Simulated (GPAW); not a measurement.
Computed results, one entry a study.

```
! title: Work function of 1T-CrTe2 monolayer at several levels
! method: GPAW, PAW setups; slab in vacuum (and 2 further levels or steps)
! program: GPAW 26.7.0
! settings of one run: mode pw, cutoff 400 eV, PBE, k mesh (9, 9), fermi-dirac smearing, smearing width 0.05 eV, nbands 160, dipole on, probe 5.8 Å, vac 8 Å, collinear spin, starting moments 0 3 0 μB
! cost: 9 runs, 8.6 min in all on 1 thread of AMD EPYC 9B45 (Zen 5), shared host (the runs of this entry)
! notes: One magnetic start was tried; another order may lie lower. The layer’s cell and atoms come from the relaxation; spin-orbit coupling and temperature are left out.
! work function, both faces: 5.13 eV
! dipole along the normal: -6.6e-4 e Å, near the numerical noise
CELL_PARAMETERS angstrom
3.67964 0.00000 0.00000
-1.83982 3.18666 0.00000
0.00000 0.00000 19.33710
ATOMIC_POSITIONS crystal
Te 0.66667 0.33333 0.41371
Cr 0.00000 0.00000 0.50000
Te 0.33333 0.66667 0.58629
```

[Logs are printed without paths, hosts, clocks, repeated set-up lines and the standing remarks that a program may print on its own settings, such as how far it seeks lower states.]

[Hosts, paths, dates, database ids (printed as entryN), source tags and the programs' standing remarks are cut or masked in the printed files.]
